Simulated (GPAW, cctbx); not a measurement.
# CdSe under hydrostatic strain (PBE): the 111 structure factor

Question: how do the X-ray and electron structure factors of 111 follow the lattice constant, and does the bonding part keep its size?

CdSe (F-43m, 8 atoms in the cube) is run at 7 fixed lattice constants; settings at the smallest: PBE, 600 eV, 7×7×7 k-points, Fermi–Dirac width 0.02 eV. All densities: GPAW, PBE, all-electron density rebuilt from PAW, static atoms, no spin–orbit coupling; “free” means superposed spherical PBE atoms. F and V are absolute values.

| a (Å) | d (Å) | F free (e) | F crystal (e) | ΔF (e) | V free (V) | V crystal (V) | Δρ at the bond midpoint (e/Å³) |
| --- | --- | --- | --- | --- | --- | --- | --- |
| 5.9616 | 3.4419 | 205.78 | 205.96 | +0.19 | 7.576 | 7.519 | +0.07 |
| 6.0547 | 3.4957 | 206.45 | 206.62 | +0.17 | 7.289 | 7.237 | +0.06 |
| 6.1355 | 3.5423 | 207.02 | 207.17 | +0.15 | 7.051 | 7.004 | +0.06 |
| 6.2907 | 3.6319 | 208.08 | 208.19 | +0.12 | 6.621 | 6.584 | +0.06 |
| 6.3715 | 3.6786 | 208.60 | 208.70 | +0.10 | 6.411 | 6.378 | +0.05 |
| 6.4584 | 3.7288 | 209.15 | 209.23 | +0.08 | 6.194 | 6.167 | +0.05 |

**Problem.** Fit |V(111)| of the crystal against a and predict it at a = 6.2100 Å.

Take x = a − 6.2. Least squares by hand for |V| = A + B·x, n = 6: Σx = 0.07240, Σy = 40.8890, Σx² = 0.186516, Σxy = -0.0113. B = (nΣxy − ΣxΣy)/(nΣx² − (Σx)²) = -2.7185, A = (Σy − BΣx)/n = 6.8476. Residuals: +0.023, -0.006, -0.019, -0.017, -0.003, +0.022 V.

At x = 0.0100 the line gives 6.820 V.

A parabola through the same points has an x² coefficient of +0.7307 (r.m.s. residual 0.001, against 0.017 for the line) and gives 6.798 V.

The withheld run gives 6.798 V: the line misses by +0.022 and the parabola by 0.000 V, on a range of 1.352 V across the series. Its full row: a (Å) 6.2100, d (Å) 3.5853, F free (e) 207.54, F crystal (e) 207.67, ΔF (e) +0.13, V free (V) 6.840, V crystal (V) 6.798, Δρ at the bond midpoint (e/Å³) +0.06.

|V| falls by 0.169 V, or 2.5 %, for each per cent of expansion. The bonding part ΔF goes from +0.19 e at the smallest cell to +0.08 e at the largest, so it shrinks as the cell expands. In V it is worth -0.8 to -0.4 %.

Wall times in the study that this comes from, which may hold more runs than are used here (CdSe), on shared hosts:

| program | run | level | atoms | k-mesh | cutoff | hardware | runs | wall time |
| --- | --- | --- | --- | --- | --- | --- | --- | --- |
| GPAW | SCF and density | PBE | 2 | 7×7×7 | 600 eV | 4 MPI ranks of Arm Neoverse N1 | 2 | 11 to 18 s each |
| cctbx | structure factors | – | – | – | – | 1 thread of Arm Neoverse N1 | 7 | 0.56 to 0.63 s each |
| GPAW | SCF and density | PBE | 2 | 6×6×6 | 600 eV | 4 MPI ranks of Arm Neoverse N1 | 5 | 12 to 16 s each |

Each time is that of one step. Some steps read the files of earlier runs, which need not all be listed here.
